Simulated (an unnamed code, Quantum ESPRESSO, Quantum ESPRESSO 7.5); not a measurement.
# Na chain with one bond drawn out by 0.6 Å: ballistic transmission

Wanted: the transmission near the Fermi level and the conductance of this junction: Na chain with one bond drawn out by 0.6 Å.

Calculated with Quantum ESPRESSO 7.5; plane-wave DFT, PBE, GBRV ultrasoft pseudopotentials (cross-check by the unnamed code with PAW datasets).

**1. The structure**

The cell holds 12 atoms: 12 Na. Cell: a = 7.500 Å, b = 7.500 Å, c = 40.200 Å, α = 90.0°, β = 90.0°, γ = 90.0°. Regions: left lead, 6 atoms (6 Na); right lead, 6 atoms (6 Na). Vacuum lies along a and b. The structure is stacked along c, and the current runs across the ab planes.

**2. SCF with pw.x**

One periodic cell holds a stretch of lead, the junction and more lead; the atoms stay as built.

Contents of scf.in:

```
&control
  prefix = 'scf'
  outdir = './out'
  pseudo_dir = './pseudo'
  calculation = 'scf'
  tprnfor = .true.
/
&system
  ibrav = 0
  nat = 12
  ntyp = 1
  ecutwfc = 34
  ecutrho = 170
  occupations = 'smearing'
  smearing = 'mv'
  degauss = 0.01
/
&electrons
  conv_thr = 1e-07
  mixing_beta = 0.25
  electron_maxstep = 120
  mixing_mode = 'local-TF'
/
ATOMIC_SPECIES
  Na  22.9898  na_pbe_v1.5.uspp.F.UPF
CELL_PARAMETERS angstrom
  7.50000000000000 0.00000000000000 0.00000000000000
  0.00000000000000 7.50000000000000 0.00000000000000
  0.00000000000000 0.00000000000000 40.20000000000000
ATOMIC_POSITIONS crystal
  Na  0.500000000000 0.500000000000 0.000000000000
  Na  0.500000000000 0.500000000000 0.082089552239
  Na  0.500000000000 0.500000000000 0.164179104478
  Na  0.500000000000 0.500000000000 0.246268656716
  Na  0.500000000000 0.500000000000 0.328358208955
  Na  0.500000000000 0.500000000000 0.410447761194
  Na  0.500000000000 0.500000000000 0.507462686567
  Na  0.500000000000 0.500000000000 0.589552238806
  Na  0.500000000000 0.500000000000 0.671641791045
  Na  0.500000000000 0.500000000000 0.753731343284
  Na  0.500000000000 0.500000000000 0.835820895522
  Na  0.500000000000 0.500000000000 0.917910447761
K_POINTS automatic
  1 1 3 0 0 0
```

Command:

```bash
> OMP_NUM_THREADS=1 mpirun -n 4 pw.x -nk 1 -in scf.in > scf.out
```

The program printed:

```text
Program PWSCF v.7.5 starts
[citation notice left out]

     Parallel version (MPI & OpenMP), running on       4 processor cores
     Number of MPI processes:                 4
     Threads/MPI process:                     1

     MPI processes distributed on     1 nodes
[...]
Current dimensions of program PWSCF are:
     Max number of different atomic species (ntypx) = 10
     Max number of k-points (npk) =  40000
     Max angular momentum in pseudopotentials (lmaxx) =  4
     Message from routine setup:
     using ibrav=0 with symmetry is DISCOURAGED, use correct ibrav instead

     R & G space division:  proc/nbgrp/npool/nimage =       4
     Subspace diagonalization in iterative solution of the eigenvalue problem:
     a serial algorithm will be used

     Parallelization info
     --------------------
     sticks:   dense  smooth     PW     G-vecs:    dense   smooth      PW
     Min         677     544    138               142767   102166   12966
     Max         678     545    139               142796   102185   12979
     Sum        2709    2177    553               571103   408697   51893

     Using Slab Decomposition

     bravais-lattice index     =            0
     lattice parameter (alat)  =      14.1729  a.u.
     unit-cell volume          =   15259.6714 (a.u.)^3
     number of atoms/cell      =           12
     number of atomic types    =            1
     number of electrons       =       108.00
     number of Kohn-Sham states=           65
     kinetic-energy cutoff     =      34.0000  Ry
     charge density cutoff     =     170.0000  Ry
     scf convergence threshold =      1.0E-07
     mixing beta               =       0.2500
     number of iterations used =            8  local-TF  mixing
     Exchange-correlation=  SLA  PW   PBX  PBC
                           (   1   4   3   4   0   0   0)

     celldm(1)=  14.172946  celldm(2)=   0.000000  celldm(3)=   0.000000
     celldm(4)=   0.000000  celldm(5)=   0.000000  celldm(6)=   0.000000

     crystal axes: (cart. coord. in units of alat)
               a(1) = (   1.000000   0.000000   0.000000 )
               a(2) = (   0.000000   1.000000   0.000000 )
               a(3) = (   0.000000   0.000000   5.360000 )

     reciprocal axes: (cart. coord. in units 2 pi/alat)
               b(1) = (  1.000000  0.000000  0.000000 )
               b(2) = (  0.000000  1.000000  0.000000 )
               b(3) = (  0.000000  0.000000  0.186567 )

     PseudoPot. # 1 for Na read from file:
     ./pseudo/na_pbe_v1.5.uspp.F.UPF
     Pseudo is Ultrasoft, Zval =  9.0
     Generated by new atomic code, or converted to UPF format
     Using radial grid of  819 points,  5 beta functions with:
                l(1) =   0
                l(2) =   0
                l(3) =   1
                l(4) =   1
                l(5) =   2
     Q(r) pseudized with  8 coefficients,  rinner =    1.250   1.250   1.250
                                                       1.250   1.250

     atomic species   valence    mass     pseudopotential
     Na                9.00    22.98980     Na( 1.00)

      8 Sym. Ops. (no inversion) found

   Cartesian axes

     site n.     atom                  positions (alat units)
         1        Na     tau(   1) = (   0.5000000   0.5000000   0.0000000  )
         2        Na     tau(   2) = (   0.5000000   0.5000000   0.4400000  )
         3        Na     tau(   3) = (   0.5000000   0.5000000   0.8800000  )
         4        Na     tau(   4) = (   0.5000000   0.5000000   1.3200000  )
         5        Na     tau(   5) = (   0.5000000   0.5000000   1.7600000  )
         6        Na     tau(   6) = (   0.5000000   0.5000000   2.2000000  )
         7        Na     tau(   7) = (   0.5000000   0.5000000   2.7200000  )
         8        Na     tau(   8) = (   0.5000000   0.5000000   3.1600000  )
         9        Na     tau(   9) = (   0.5000000   0.5000000   3.6000000  )
        10        Na     tau(  10) = (   0.5000000   0.5000000   4.0400000  )
        11        Na     tau(  11) = (   0.5000000   0.5000000   4.4800000  )
        12        Na     tau(  12) = (   0.5000000   0.5000000   4.9200000  )

     number of k points=     2  Marzari-Vanderbilt smearing, width (Ry)=  0.0100
                       cart. coord. in units 2pi/alat
        k(    1) = (   0.0000000   0.0000000   0.0000000), wk =   0.6666667
        k(    2) = (   0.0000000   0.0000000   0.0621891), wk =   1.3333333

     Dense  grid:   571103 G-vectors     FFT dimensions: (  60,  60, 320)

     Smooth grid:   408697 G-vectors     FFT dimensions: (  54,  54, 288)

     Estimated max dynamical RAM per process >     454.08 MB

     Estimated total dynamical RAM >       1.77 GB

     Initial potential from superposition of free atoms

     starting charge     107.9245, renormalised to     108.0000

     negative rho (up, down):  1.236E-05 0.000E+00
     Starting wfcs are   60 randomized atomic wfcs +    5 random wfcs

     total cpu time spent up to now is        2.2 secs

     per-process dynamical memory:   145.3 Mb

     Self-consistent Calculation

     iteration #  1     ecut=    34.00 Ry     beta= 0.25
     Davidson diagonalization with overlap
     ethr =  1.00E-02,  avg # of iterations =  7.5

     Threshold (ethr) on eigenvalues was too large:
     Diagonalizing with lowered threshold

     Davidson diagonalization with overlap
     c_bands:  3 eigenvalues not converged
     c_bands:  2 eigenvalues not converged
     ethr =  1.20E-05,  avg # of iterations = 20.0

     total cpu time spent up to now is       16.5 secs

     total energy              =   -1143.71408347 Ry
     estimated scf accuracy    <       0.01571196 Ry

     iteration #  2     ecut=    34.00 Ry     beta= 0.25
[...]
total energy              =   -1143.71502117 Ry
     estimated scf accuracy    <       0.01088015 Ry

     iteration #  3     ecut=    34.00 Ry     beta= 0.25
[...]
total energy              =   -1143.71692517 Ry
     estimated scf accuracy    <       0.00051466 Ry

     iteration #  4     ecut=    34.00 Ry     beta= 0.25
[...]
total energy              =   -1143.71732514 Ry
     estimated scf accuracy    <       0.00036867 Ry

     iteration #  5     ecut=    34.00 Ry     beta= 0.25
[...]
total energy              =   -1143.71763201 Ry
     estimated scf accuracy    <       0.00011806 Ry

     iteration #  6     ecut=    34.00 Ry     beta= 0.25
[...]
total energy              =   -1143.71769882 Ry
     estimated scf accuracy    <       0.00001694 Ry

     iteration #  7     ecut=    34.00 Ry     beta= 0.25
[...]
total energy              =   -1143.71772204 Ry
     estimated scf accuracy    <       0.00000819 Ry

     iteration #  8     ecut=    34.00 Ry     beta= 0.25
[...]
total energy              =   -1143.71774629 Ry
     estimated scf accuracy    <       0.00000316 Ry

     iteration #  9     ecut=    34.00 Ry     beta= 0.25
[...]
total energy              =   -1143.71775919 Ry
     estimated scf accuracy    <       0.00000144 Ry

     iteration # 10     ecut=    34.00 Ry     beta= 0.25
[...]
total energy              =   -1143.71776634 Ry
     estimated scf accuracy    <       0.00000056 Ry

     iteration # 11     ecut=    34.00 Ry     beta= 0.25
[...]
total energy              =   -1143.71777165 Ry
     estimated scf accuracy    <       0.00000063 Ry

     iteration # 12     ecut=    34.00 Ry     beta= 0.25
[...]
End of self-consistent calculation

          k = 0.0000 0.0000 0.0000 ( 51069 PWs)   bands (ev):

   -55.7792 -55.7790 -55.7081 -55.7081 -55.7032 -55.7027 -55.7015 -55.7003
   -55.6992 -55.6992 -55.6779 -55.6779 -27.6969 -27.6960 -27.6960 -27.6956
   -27.6956 -27.6916 -27.6520 -27.6483 -27.6422 -27.6336 -27.6239 -27.6239
   -27.6239 -27.6239 -27.6222 -27.6201 -27.6201 -27.6191 -27.6191 -27.6172
   -27.6172 -27.6152 -27.6152 -27.6141 -27.6141 -27.6138 -27.6138 -27.6105
   -27.6015 -27.5949 -27.5937 -27.5937 -27.5937 -27.5937 -27.5886 -27.5884
    -3.1016  -3.0186  -2.9767  -2.7310  -2.6877  -2.2552  -2.2221  -1.6085
    -1.5712  -0.7889  -0.7811  -0.0871  -0.0220  -0.0220   0.0563   0.0563
     0.0906

          k = 0.0000 0.0000 0.0622 ( 51093 PWs)   bands (ev):

   -55.7792 -55.7791 -55.7081 -55.7081 -55.7032 -55.7027 -55.7015 -55.7003
   -55.6992 -55.6992 -55.6779 -55.6779 -27.6970 -27.6960 -27.6960 -27.6956
   -27.6956 -27.6916 -27.6522 -27.6484 -27.6422 -27.6336 -27.6239 -27.6239
   -27.6239 -27.6239 -27.6222 -27.6201 -27.6201 -27.6191 -27.6191 -27.6172
   -27.6172 -27.6152 -27.6152 -27.6141 -27.6141 -27.6139 -27.6139 -27.6105
   -27.6014 -27.5949 -27.5937 -27.5937 -27.5937 -27.5937 -27.5886 -27.5884
    -3.0946  -3.0492  -2.9246  -2.8227  -2.5740  -2.4138  -2.0431  -1.8239
    -1.3371  -1.0670  -0.4970  -0.2268  -0.0150  -0.0150   0.0255   0.0258
     0.1423

     the Fermi energy is    -2.2387 ev

!    total energy              =   -1143.71777698 Ry
     estimated scf accuracy    <       0.00000004 Ry
     smearing contrib. (-TS)   =       0.00031091 Ry
     internal energy E=F+TS    =   -1143.71808789 Ry

     The total energy is F=E-TS. E is the sum of the following terms:
     one-electron contribution =   -1542.67966667 Ry
     hartree contribution      =     758.82344165 Ry
     xc contribution           =    -170.84549231 Ry
     ewald contribution        =    -189.01637056 Ry

     convergence has been achieved in  12 iterations

     Forces acting on atoms (cartesian axes, Ry/au):

     atom    1 type  1   force =     0.00000000    0.00000000    0.00046373
     atom    2 type  1   force =     0.00000000    0.00000000   -0.00051940
     atom    3 type  1   force =     0.00000000    0.00000000    0.00063965
     atom    4 type  1   force =     0.00000000    0.00000000   -0.00091437
     atom    5 type  1   force =     0.00000000    0.00000000    0.00144681
     atom    6 type  1   force =     0.00000000    0.00000000    0.00603990
     atom    7 type  1   force =     0.00000000    0.00000000   -0.00603763
     atom    8 type  1   force =     0.00000000    0.00000000   -0.00144779
     atom    9 type  1   force =     0.00000000    0.00000000    0.00091264
     atom   10 type  1   force =     0.00000000    0.00000000   -0.00063986
     atom   11 type  1   force =     0.00000000    0.00000000    0.00052171
     atom   12 type  1   force =     0.00000000    0.00000000   -0.00046539

     Total force =     0.008977     Total SCF correction =     0.000668

[...]
=------------------------------------------------------------------------------=
   JOB DONE.
=------------------------------------------------------------------------------=
```

The job ended after 77 s (4 MPI ranks of Arm Neoverse V1, shared host; peak memory 1.5 GiB).

Read from the output:

| Quantity | Value |
| --- | --- |
| free energy | -15561.0731 eV |
| Fermi energy | -2.239 eV |

The program's own clock; routines nest. Time by routine:

```
     routine  wall time (s)  calls
       PWSCF          76.03      1
   electrons          72.65      1
     c_bands          49.85     13
     cegterg          49.07     26
       h_psi          34.45    156
        fftw          29.99  10216
    vloc_psi          27.16    156
    sum_band          11.71     13
     mix_rho           5.79     13
      calbec           5.29    190
        newd           4.01     13
        ffts           3.66    801
h_psi:calbec           3.57    156
  add_vuspsi            3.5    156
```

The run needed 12 iterations to bring the estimated error under 1e-07 Ry; the largest force on any atom, held or free, is 0.16 eV/Å.

(Continued in part 2 of 4.)

[Logs are printed without paths, hosts, clocks, repeated set-up lines and the standing remarks that a program may print on its own settings, such as how far it seeks lower states.]

[Hosts, paths, dates, database ids (printed as entryN), source tags and the programs' standing remarks are cut or masked in the printed files.]

[Maps of the electrostatic potential energy from the unnamed code leave out the sawtooth potential of an applied field or a dipole correction, so their vacuum need not be flat; planar profiles and work functions include it.]
